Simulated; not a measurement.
# Simulated STM of Cr monolayer on V(100), started ferromagnetic

What would an STM show on Cr monolayer on V(100), started ferromagnetic at several biases?

Program: an electronic-structure code. Level of theory: plane-wave DFT, PBE, built-in PAW, in the first sound run; inputs show where later runs differ. Results are calculated unless marked as measured.

**1. The structure**

The cell holds 12 atoms: 10 V and 2 Cr. Its edges and angles: a = 4.271 Å, b = 4.271 Å, c = 24.467 Å, α = 90.0°, β = 90.0°, γ = 90.0°. Vacuum lies along c.

**2. Relaxation**

The structure is relaxed first, because levels and dipoles at a surface follow the positions of the outer atoms.

The input, input.yaml:

```yaml
crystal:
  lattice:
    - [4.2709249584, 0.0, 0.0]
    - [0.0, 4.2709249584, 0.0]
    - [0.0, 0.0, 24.4670980392]
  atoms:
    - { symbol: V, position: [0.0, 0.5, 0.347405319] }
    - { symbol: V, position: [0.5, 0.0, 0.347405319] }
    - { symbol: V, position: [0.0, 0.0, 0.4091208522] }
    - { symbol: V, position: [0.5, 0.5, 0.4091208522] }
    - { symbol: V, position: [0.0, 0.5, 0.4708363853] }
    - { symbol: V, position: [0.5, 0.0, 0.4708363853] }
    - { symbol: V, position: [0.0, 0.0, 0.5325519185] }
    - { symbol: V, position: [0.5, 0.5, 0.5325519185] }
    - { symbol: V, position: [0.0, 0.5, 0.5942674516] }
    - { symbol: V, position: [0.5, 0.0, 0.5942674516] }
    - { symbol: Cr, position: [0.0, 0.0, 0.652594681], spin: 3.0 }
    - { symbol: Cr, position: [0.5, 0.5, 0.652594681], spin: 3.0 }
magnetization:
  spin_polarized: true
kpoints:
  mp_grid: { grid: [7, 7, 1] }
hamiltonian:
  xc: pbe
scf:
  occupations: { method: fermi_dirac, width: 0.1 }
  convergence: { dr2_threshold: 1.0e-08 }
efield:
  axis: 3
  dipole_correction: true
  ramp_position: 0.97
  ramp_width: 0.06
relax:
  f_tol: 0.015
  max_steps: 90
  constraints: [{ sites: [0, 1, 2, 3] }]
output:
  write_potential: true
  write_density: true
  volumetric_format: npy
```

Command:

```bash
$ dft run input.yaml --threads 4 --pin off --max-ram 6144MiB --backend cpu --events-out ev --progress --plain --runs-dir out
```

Numbers of over 12 decimals in the logs are rounded to 6 here.

The log of the run:

```text
Engine: dft, aarch64-unknown-linux-gnu
Pseudopotentials: kind: paw
Pseudopotential: V, paw, valence charge 13, recommended cutoff 420 eV (normal), V.paw
Pseudopotential: Cr, paw, valence charge 14, recommended cutoff 420 eV (normal), Cr.paw
Functional definition: PBE
  parameter kappa = 0.804
  parameter beta = 0.066725
  exchange = pbe_x(kappa = kappa, mu = beta*pi^2/3)
  correlation = pbe_c(beta = beta)
Crystal: 12 atoms, lattice volume = 446.299 Å³
Basis set: ecut = 420 eV, 8665 PW (Γ), exchange–correlation on 60×60×360 points (8 copies of the dense FFT grid, shifted against one another)
Bands: 99, of which v1, the nominal top of the filled ones, is band 79 counted from 1 (78 counted from 0)
Symmetry: 16 space group operations
k-points: 10 of 49
Non-local potential: V, projectors of the file, l = 0: 3, l = 1: 2, l = 2: 3, l = 3: 1
Non-local potential: Cr, projectors of the file, l = 0: 3, l = 1: 2, l = 2: 3, l = 3: 1
PAW form: soft (Blöchl's): semilocal exchange-correlation on the pseudo side does not see the compensation charge
PAW one-centre angular grid: V, 590 points (default); XC on 64 Gauss nodes
PAW one-centre angular grid: Cr, 590 points (default); XC on 64 Gauss nodes
Initial density: superposition of atomic densities (neutral atoms: chi_scale 0, normalization atom)
Starting moments: Σ|m| = 6 μB on 2 of 12 sites
Initial wavefunctions: pseudopotential atomic-orbital guess
Functional: x = pbe(κ = 0.804, μ = 0.219515), c = pbe(β = 0.066725)
SCF iter   1: F=—  HF=-35855.859002 eV  |F-HF|=—  |Δ(HF+E_count)|=         —  Δρ=1.18e-1 (↑1.18e-1 ↓5.49e-2)  dr2=5.92e2  dr2_m=6.14e0  M=2.899 μB ∫|m|=3.073 μB  β_m=0.58  ethr=3.10e-3  p=0.000 e·Å  D=6.85e-7 V/Å  ΔV_dip=-0.00 eV  dr2_dipole=1.01e1  V_vac-E_F(+/−)=8.80/8.80 eV  ⟨swp⟩=9.9  Hψ=9647  notcnv=0
Mixer restart at iter 1: flushing history
efield: sawtooth ramp at fractional position 0.9700 (set: `efield.ramp_position`, or a place that a band, a saddle search or an elastic batch's reference lends), width 0.0600; the density the first Hamiltonian is built on has a dipole p = 0.000 e·Å; the dipole correction subtracts the counter field D = 6.85e-7 V/Å, which shifts the + side's vacuum level by -0.00 eV against the − side's; the planar-averaged density in the ramp window peaks in size at 9.4e-6 e/Å³
preconditioner: auto → LDOS  [metal: Δε(μ)=0.016 eV  Ē_g=3.850 eV  σ=0.100 eV  W_gap=0.04  n_scr=96 (ndim 8)  ℏωp=13.8 eV  f_vac=0.543  D(μ)=7.93/eV (n_scr^D=40)]
spin=Collinear: LDOS preconditioning applied to the charge; magnetization (m = ρ↑ − ρ↓) channel mixes plain (no charge-response kernel on spin).
SCF iter   2: F=—  HF=-35874.450126 eV  |F-HF|=—  |Δ(HF+E_count)|=    1.86e1  Δρ=5.44e-2 (↑5.44e-2 ↓2.32e-2)  dr2=3.08e1  dr2_m=1.62e0  M=4.363 μB ∫|m|=5.277 μB  β_m=0.27  ethr=3.10e-3  p=0.017 e·Å  D=7.09e-3 V/Å  ΔV_dip=-0.17 eV  dr2_dipole=1.22e-1  V_vac-E_F(+/−)=5.15/5.33 eV  ⟨swp⟩=10.3  Hψ=11819  notcnv=0
density mixer auto → msr1: a metal under ldos (density of states about μ 3.37 of a free-electron gas's, 96 screened modes)
SCF iter   3: F=—  HF=-35873.559785 eV  |F-HF|=—  |Δ(HF+E_count)|=   8.90e-1  Δρ=2.41e-2 (↑2.41e-2 ↓1.27e-2)  dr2=1.84e1  dr2_m=4.62e-1  M=4.003 μB ∫|m|=5.307 μB  β_m=0.49  ethr=3.10e-3  p=0.021 e·Å  D=8.61e-3 V/Å  ΔV_dip=-0.21 eV  dr2_dipole=1.72e0  V_vac-E_F(+/−)=5.06/5.27 eV  ⟨swp⟩=5.5  Hψ=5221  notcnv=0
SCF iter   4: F=—  HF=-35873.258827 eV  |F-HF|=—  |Δ(HF+E_count)|=   3.01e-1  Δρ=9.97e-3 (↑5.34e-3 ↓9.97e-3)  dr2=1.69e0  dr2_m=1.59e-1  M=3.736 μB ∫|m|=5.698 μB  β_m=0.54  ethr=3.10e-3  p=-0.002 e·Å  D=-6.15e-4 V/Å  ΔV_dip=0.02 eV  dr2_dipole=3.14e-1  V_vac-E_F(+/−)=4.30/4.29 eV  ⟨swp⟩=5.6  Hψ=4203  notcnv=0
SCF iter   5: F=—  HF=-35873.329183 eV  |F-HF|=—  |Δ(HF+E_count)|=   7.04e-2  Δρ=5.35e-3 (↑5.35e-3 ↓4.36e-3)  dr2=3.01e-1  dr2_m=7.73e-2  M=3.624 μB ∫|m|=5.987 μB  β_m=0.73  ethr=1.07e-3  p=0.001 e·Å  D=2.74e-4 V/Å  ΔV_dip=-0.01 eV  dr2_dipole=1.13e-2  V_vac-E_F(+/−)=4.07/4.08 eV  ⟨swp⟩=5.7  Hψ=3448  notcnv=0
SCF iter   6: F=—  HF=-35873.422001 eV  |F-HF|=—  |Δ(HF+E_count)|=   9.28e-2  Δρ=4.59e-3 (↑3.94e-3 ↓4.59e-3)  dr2=1.55e-1  dr2_m=4.76e-2  M=3.467 μB ∫|m|=6.581 μB  β_m=0.75  ethr=1.91e-4  p=0.004 e·Å  D=1.58e-3 V/Å  ΔV_dip=-0.04 eV  dr2_dipole=1.75e-2  V_vac-E_F(+/−)=3.79/3.83 eV  ⟨swp⟩=4.7  Hψ=3926  notcnv=0
SCF iter   7: F=—  HF=-35873.471795 eV  |F-HF|=—  |Δ(HF+E_count)|=         —  Δρ=3.48e-3 (↑3.42e-3 ↓3.48e-3)  dr2=2.90e-2  dr2_m=4.70e-2  M=3.478 μB ∫|m|=7.454 μB  β_m=0.75  ethr=9.82e-5  p=0.019 e·Å  D=7.56e-3 V/Å  ΔV_dip=-0.19 eV  dr2_dipole=3.62e-3  V_vac-E_F(+/−)=3.60/3.79 eV  ⟨swp⟩=5.5  Hψ=4714  notcnv=0
SCF iter   8: F=—  HF=-35873.464666 eV  |F-HF|=—  |Δ(HF+E_count)|=   7.13e-3  Δρ=1.73e-3 (↑1.45e-3 ↓1.73e-3)  dr2=3.80e-2  dr2_m=6.19e-3  M=3.443 μB ∫|m|=7.780 μB  β_m=0.88  ethr=1.83e-5  p=0.020 e·Å  D=8.24e-3 V/Å  ΔV_dip=-0.20 eV  dr2_dipole=6.96e-3  V_vac-E_F(+/−)=3.65/3.85 eV  ⟨swp⟩=4.0  Hψ=3741  notcnv=0
SCF iter   9: F=—  HF=-35873.469192 eV  |F-HF|=—  |Δ(HF+E_count)|=   4.53e-3  Δρ=9.74e-4 (↑7.29e-4 ↓9.74e-4)  dr2=5.82e-2  dr2_m=7.86e-4  M=3.479 μB ∫|m|=7.939 μB  β_m=0.74  ethr=1.83e-5  p=0.017 e·Å  D=6.77e-3 V/Å  ΔV_dip=-0.17 eV  dr2_dipole=2.68e-2  V_vac-E_F(+/−)=3.65/3.82 eV  ⟨swp⟩=2.8  Hψ=3846  notcnv=0
SCF iter  10: F=—  HF=-35873.464928 eV  |F-HF|=—  |Δ(HF+E_count)|=   4.26e-3  Δρ=9.17e-4 (↑9.17e-4 ↓3.84e-4)  dr2=3.94e-2  dr2_m=5.03e-4  M=3.471 μB ∫|m|=7.973 μB  β_m=0.69  ethr=1.83e-5  p=0.018 e·Å  D=7.29e-3 V/Å  ΔV_dip=-0.18 eV  dr2_dipole=1.62e-2  V_vac-E_F(+/−)=3.64/3.82 eV  ⟨swp⟩=2.1  Hψ=2885  notcnv=0
SCF iter  11: F=—  HF=-35873.467848 eV  |F-HF|=—  |Δ(HF+E_count)|=   2.92e-3  Δρ=4.52e-4 (↑4.52e-4 ↓4.09e-4)  dr2=9.96e-3  dr2_m=7.16e-5  M=3.494 μB ∫|m|=7.886 μB  β_m=0.59  ethr=1.83e-5  p=0.019 e·Å  D=7.61e-3 V/Å  ΔV_dip=-0.19 eV  dr2_dipole=6.21e-7  V_vac-E_F(+/−)=3.66/3.84 eV  ⟨swp⟩=2.4  Hψ=2686  notcnv=0
SCF iter  12: F=—  HF=-35873.468022 eV  |F-HF|=—  |Δ(HF+E_count)|=   1.74e-4  Δρ=2.40e-4 (↑2.40e-4 ↓2.37e-4)  dr2=5.03e-3  dr2_m=3.02e-5  M=3.492 μB ∫|m|=7.872 μB  β_m=0.68  ethr=6.30e-6  p=0.018 e·Å  D=7.47e-3 V/Å  ΔV_dip=-0.18 eV  dr2_dipole=7.37e-6  V_vac-E_F(+/−)=3.66/3.85 eV  ⟨swp⟩=2.0  Hψ=2508  notcnv=0
SCF iter  13: F=—  HF=-35873.468302 eV  |F-HF|=—  |Δ(HF+E_count)|=   2.80e-4  Δρ=1.37e-4 (↑1.23e-4 ↓1.37e-4)  dr2=5.71e-4  dr2_m=4.13e-5  M=3.490 μB ∫|m|=7.867 μB  β_m=0.76  ethr=3.19e-6  p=0.018 e·Å  D=7.30e-3 V/Å  ΔV_dip=-0.18 eV  dr2_dipole=1.69e-4  V_vac-E_F(+/−)=3.68/3.85 eV  ⟨swp⟩=1.9  Hψ=2495  notcnv=0
[...]
SCF iter   7: F=—  HF=-35873.600074 eV  |F-HF|=—  |Δ(HF+E_count)|=   1.72e-6  Δρ=1.44e-5 (↑1.34e-5 ↓1.44e-5)  dr2=2.15e-6  dr2_m=5.75e-7  M=3.508 μB ∫|m|=8.620 μB  β_m=0.60  ethr=3.81e-9  p=0.001 e·Å  D=4.29e-4 V/Å  ΔV_dip=-0.01 eV  dr2_dipole=4.46e-7  V_vac-E_F(+/−)=3.72/3.73 eV  ⟨swp⟩=2.0  Hψ=3278  notcnv=0
SCF iter   8: F=—  HF=-35873.600075 eV  |F-HF|=—  |Δ(HF+E_count)|=   9.75e-7  Δρ=7.49e-6 (↑7.41e-6 ↓7.49e-6)  dr2=1.71e-7  dr2_m=1.95e-7  M=3.509 μB ∫|m|=8.621 μB  β_m=0.80  ethr=1.36e-9  p=0.001 e·Å  D=4.27e-4 V/Å  ΔV_dip=-0.01 eV  dr2_dipole=5.33e-9  V_vac-E_F(+/−)=3.72/3.73 eV  ⟨swp⟩=2.4  Hψ=2782  notcnv=0
SCF iter   9: F=—  HF=-35873.600075 eV  |F-HF|=—  |Δ(HF+E_count)|=   2.90e-7  Δρ=5.49e-6 (↑4.78e-6 ↓5.49e-6)  dr2=6.03e-8  dr2_m=9.61e-8  M=3.509 μB ∫|m|=8.622 μB  β_m=0.90  ethr=1.08e-10  p=0.001 e·Å  D=4.26e-4 V/Å  ΔV_dip=-0.01 eV  dr2_dipole=3.63e-10  V_vac-E_F(+/−)=3.72/3.73 eV  ⟨swp⟩=3.0  Hψ=4379  notcnv=0
SCF iter  10: F=—  HF=-35873.600075 eV  |F-HF|=—  |Δ(HF+E_count)|=   9.26e-8  Δρ=3.92e-6 (↑3.92e-6 ↓3.85e-6)  dr2=7.46e-8  dr2_m=4.23e-8  M=3.510 μB ∫|m|=8.625 μB  β_m=0.82  ethr=3.81e-11  p=0.001 e·Å  D=4.20e-4 V/Å  ΔV_dip=-0.01 eV  dr2_dipole=2.60e-9  V_vac-E_F(+/−)=3.72/3.73 eV  ⟨swp⟩=3.0  Hψ=4361  notcnv=0
SCF iter  11: F=—  HF=-35873.600075 eV  |F-HF|=—  |Δ(HF+E_count)|=   8.13e-9  Δρ=3.28e-6 (↑2.52e-6 ↓3.28e-6)  dr2=5.63e-8  dr2_m=3.12e-8  M=3.511 μB ∫|m|=8.626 μB  β_m=0.91  ethr=3.81e-11  p=0.001 e·Å  D=4.17e-4 V/Å  ΔV_dip=-0.01 eV  dr2_dipole=2.08e-9  V_vac-E_F(+/−)=3.72/3.73 eV  ⟨swp⟩=2.3  Hψ=3537  notcnv=0
SCF iter  12: F=—  HF=-35873.600075 eV  |F-HF|=—  |Δ(HF+E_count)|=   2.99e-8  Δρ=2.47e-6 (↑1.74e-6 ↓2.47e-6)  dr2=2.11e-8  dr2_m=1.41e-8  M=3.511 μB ∫|m|=8.627 μB  β_m=0.95  ethr=3.57e-11  p=0.001 e·Å  D=4.11e-4 V/Å  ΔV_dip=-0.01 eV  dr2_dipole=3.66e-10  V_vac-E_F(+/−)=3.72/3.73 eV  ⟨swp⟩=2.9  Hψ=3736  notcnv=0
SCF iter  13: F=—  HF=-35873.600075 eV  |F-HF|=—  |Δ(HF+E_count)|=   5.84e-9  Δρ=1.35e-6 (↑1.35e-6 ↓1.24e-6)  dr2=1.25e-8  dr2_m=3.20e-9  M=3.512 μB ∫|m|=8.628 μB  β_m=0.91  ethr=1.34e-11  p=0.001 e·Å  D=4.08e-4 V/Å  ΔV_dip=-0.01 eV  dr2_dipole=7.03e-10  V_vac-E_F(+/−)=3.72/3.73 eV  ⟨swp⟩=2.8  Hψ=4106  notcnv=0
SCF iter  14: F=—  HF=-35873.600075 eV  |F-HF|=—  |Δ(HF+E_count)|=   4.47e-9  Δρ=6.71e-7 (↑5.56e-7 ↓6.71e-7)  dr2=2.68e-9  dr2_m=1.16e-9  M=3.512 μB ∫|m|=8.628 μB  β_m=0.96  ethr=7.94e-12  p=0.001 e·Å  D=4.05e-4 V/Å  ΔV_dip=-0.01 eV  dr2_dipole=3.47e-11  V_vac-E_F(+/−)=3.72/3.73 eV  ⟨swp⟩=2.6  Hψ=3713  notcnv=0
SCF iter  15: F=-35873.600075 eV  HF=-35873.600075 eV  |F-HF|=4.47e-9  |Δ(HF+E_count)|=  8.00e-11  Δρ=6.70e-7 (↑5.69e-7 ↓6.70e-7)  dr2=5.93e-9  dr2_m=5.09e-10  M=3.512 μB ∫|m|=8.628 μB  ethr=1.70e-12  p=0.001 e·Å  D=4.05e-4 V/Å  ΔV_dip=-0.01 eV  dr2_dipole=8.77e-11  V_vac-E_F(+/−)=3.72/3.73 eV  ⟨swp⟩=6.2  Hψ=11218  notcnv=0
SCF 4 converged in 15 iterations: F = -35873.600075 eV  dr2 = 5.93e-9
relax step   4: F+E_penalty+E_count = -35873.60007497 eV  Δ(F+E_penalty+E_count) = -4.815e-4 eV  max|allowed force component| = 1.437e-2 eV/Å  Δτ_max = 0.0069 Å  (15 SCF iters, accepted)
NSCF: frozen V_eff on 10 k-points
the search or the solves at the SCF's close seem to have found levels that the self-consistency loop had missed (the run counts 1). By its estimate they hold 2.51e-10 electrons. The energies and the density leave them out; if the run goes on with those levels, later outputs use occupations computed again with them
WARN: The output density's exchange-correlation potential varies sharply where the density is thin. Do not read a vacuum level from v_tot or v_xc, or from such a field of the output density. On a cell that repeats whose density bears no net charge and no dipole along the vacuum's axis use v_es (v_loc + v_h of the components); under efield.dipole_correction with no amplitude use v_es + v_field, which holds any externa [...]
SCF converged after 15 iterations
Magnetization: 3.5118 μB (80.7559 up, 77.2441 down)
Absolute magnetization: 8.6345 μB (∫|ρ↑−ρ↓|, with the PAW one-centre terms)
Spin contamination: 1.6342 ħ² per cell (⟨S²⟩ above its minimum at these occupations)
Per-site moments (μB) at R_I (Å): [(0.586087, 1.078851), (0.586087, 1.078851), (-0.221122, 1.061614), (-0.221122, 1.061614), (-0.050427, 1.061614), (-0.050427, 1.061614), (-0.122819, 1.079140), (-0.122819, 1.079140), (-0.655442, 1.026702), (-0.655442, 1.026702), (2.031675, 1.026702), (2.031675, 1.026702)]
Free energy (F): -35873.600075 eV
Harris-Foulkes:  -35873.600075 eV  (|F-HF|=4.47e-9)
Internal energy: -35873.035196 eV  (E = F + TS)
E sigma→0 (E₀):  -35873.317636 eV
Entropy (-TS):   -0.564879 eV (-47.073 meV/atom)
Fermi energy:    3.761997 eV
Dipole field:    D = 0.000397 V/Å  (p = 0.000978 e·Å, saw-weighted, corrected)
Work function:   Φ+ = 3.7221 eV   Φ− = 3.7318 eV
Levels:          The Fermi level and band energies are counted from a zero that moves with the ramp; work functions are not
--- Per-component energies (eV) ---
  E_band       = -3833.864497
  E_kinetic    = 4034.505086
  E_local      = -219288.130684  (includes V_loc(G=0)·N_el)
  E_nonlocal   = -285.952628
  E_hartree    = 108084.451600
  E_xc         = -1573.395167
  E_vxc        = -1995.743478  (∫ρ·V_xc dr)
  E_paw        = -13524.280194  (= ΣΔE_a)
  E_vpaw       = -2467.438592  (= ΣTr[D̂ρ^β])
  E_aug_tail   = 0.003439  (compensation charges beyond the density's cutoff)
  E_efield     = 0.000000  (sawtooth field / dipole correction)
  E_vefield    = -0.000209  (∫n·V_field dr)
  E_ewald      = 86679.763351
  E_smearing   = -0.564879  (= −TS)
  E_closure    = 0.000000  (closes the sum)
  Σ components = -35873.600075   (vs F -35873.600075, Δ=0.00e0)
--- Forces (eV/Å), atoms counted from 1 ---
  atom   1  V      0.00000000     0.00000000     0.95315499
  atom   2  V      0.00000000     0.00000000     0.95315499
  atom   3  V     -0.00000000    -0.00000000    -0.96130465
  atom   4  V     -0.00000000     0.00000000    -0.96130465
  atom   5  V      0.00000000     0.00000000     0.01437250
  atom   6  V      0.00000000     0.00000000     0.01437250
  atom   7  V     -0.00000000     0.00000000    -0.00594628
  atom   8  V     -0.00000000    -0.00000000    -0.00594628
  atom   9  V      0.00000000    -0.00000000     0.00224694
  atom  10  V      0.00000000    -0.00000000     0.00224694
  atom  11  Cr    -0.00000000     0.00000000    -0.00252508
  atom  12  Cr    -0.00000000     0.00000000    -0.00252508
  max |Σ_I F_I| component: 3.14e-6 eV/Å
--- Band table (eV; the first three rows and the last of 20) ---
  k-point 0 ↑: bands = [... 75 lower, 3.4791, 3.5356, 3.7372, 3.7372, 3.9517, 3.9517, 4.1791, 4.1791, ... 16 higher]
  k-point 1 ↑: bands = [... 75 lower, 3.4415, 3.4474, 3.5553, 3.5901, 3.8808, 3.9048, 4.0051, 4.0532, ... 16 higher]
  k-point 2 ↑: bands = [... 75 lower, 3.1177, 3.1243, 3.1773, 3.4940, 3.5905, 3.6667, 3.8262, 3.8304, ... 16 higher]
  k-point 9 ↓: bands = [... 75 lower, 3.5532, 4.0557, 4.1050, 4.2812, 4.2824, 4.3244, 4.3535, 4.3941, ... 16 higher]
--- Relaxed structure (4 steps of the walk, 4 accepted, 0 SCFs on fresh bases) ---
  F+E_penalty+E_count = -35873.60007497 eV   max|allowed force component| = 1.437e-2 eV/Å
  atoms:
    - { symbol: V, position: [0.0, 0.500000, 0.347405319] }
    - { symbol: V, position: [0.500000, 0.0, 0.347405319] }
    - { symbol: V, position: [0.0, 0.0, 0.4091208522] }
    - { symbol: V, position: [0.500000, 0.500000, 0.4091208522] }
    - { symbol: V, position: [-3.3477545336258993e-18, 0.500000, 0.467829] }
    - { symbol: V, position: [0.500000, 0, 0.467829] }
    - { symbol: V, position: [-3.2925695639098262e-18, 0, 0.529594] }
    - { symbol: V, position: [0.500000, 0.500000, 0.529594] }
    - { symbol: V, position: [-2.776809405205375e-18, 0.500000, 0.591773] }
    - { symbol: V, position: [0.500000, 0, 0.591773] }
    - { symbol: Cr, position: [-9.532591208798568e-18, 0, 0.644030] }
    - { symbol: Cr, position: [0.500000, 0.500000, 0.644030] }
```

The job ended after 8.6 min (4 threads of Arm Neoverse N1, shared host; peak memory 1.8 GiB).

The steps of the relaxation:

```csv
step,energy less that of the first step (eV),largest force component (eV/Å)
1,0.0000,0.5960
2,-0.1017,0.3708
3,-0.1241,0.0573
4,-0.1245,0.0144
```

The run keeps the 16 symmetry operations that it works with, so distortions that break them were not tested.

The atoms that moved most (Å):

```csv
atom,dx,dy,dz,length
Cr11,0.000,0.000,-0.210,0.210
Cr12,0.000,0.000,-0.210,0.210
V6,0.000,0.000,-0.074,0.074
V5,0.000,0.000,-0.074,0.074
V8,0.000,0.000,-0.072,0.072
V7,0.000,0.000,-0.072,0.072
V9,0.000,0.000,-0.061,0.061
V10,0.000,0.000,-0.061,0.061
```

Final coordinates:

```cif
data_structure
_symmetry_space_group_name_H-M 'P 1'
_symmetry_Int_Tables_number 1
_cell_length_a 4.2709
_cell_length_b 4.2709
_cell_length_c 24.4671
_cell_angle_alpha 90.000
_cell_angle_beta 90.000
_cell_angle_gamma 90.000
_cell_volume 446.30
loop_
_atom_site_label
_atom_site_type_symbol
_atom_site_fract_x
_atom_site_fract_y
_atom_site_fract_z
_atom_site_occupancy
V1 V 0.00000 0.50000 0.34741 1
V2 V 0.50000 0.00000 0.34741 1
V3 V 0.00000 0.00000 0.40912 1
V4 V 0.50000 0.50000 0.40912 1
V5 V 0.00000 0.50000 0.46783 1
V6 V 0.50000 0.00000 0.46783 1
V7 V 0.00000 0.00000 0.52959 1
V8 V 0.50000 0.50000 0.52959 1
V9 V 0.00000 0.50000 0.59177 1
V10 V 0.50000 0.00000 0.59177 1
Cr11 Cr 0.00000 0.00000 0.64403 1
Cr12 Cr 0.50000 0.50000 0.64403 1
```

Numbers from this step:

```yaml
energy_at_zero_smearing: -35873.3176 eV
total_moment: 3.512 μB
work_function_upper_face: 3.722 eV
dipole_along_the_normal: 9.78e-4 e·Å
```

Site moment by atom:

```
atom  site moment (μB)
  V1              0.59
  V2              0.59
  V3             -0.22
  V4             -0.22
  V5             -0.05
  V6             -0.05
  V7             -0.12
  V8             -0.12
  V9             -0.66
 V10             -0.66
Cr11              2.03
Cr12              2.03
```

The relaxation took 4 steps and lowered the energy by 0.12 eV; the largest force on the free atoms ends at 0.014 eV/Å.

The work function of the upper face is 3.72 eV.

[end of part 1 of 3]

[Logs are printed without paths, hosts, clocks, repeated set-up lines and the standing remarks that a program may print on its own settings, such as how far it seeks lower states.]

[Hosts, paths, dates, database ids (printed as entryN), source tags and the programs' standing remarks are cut or masked in the printed files.]
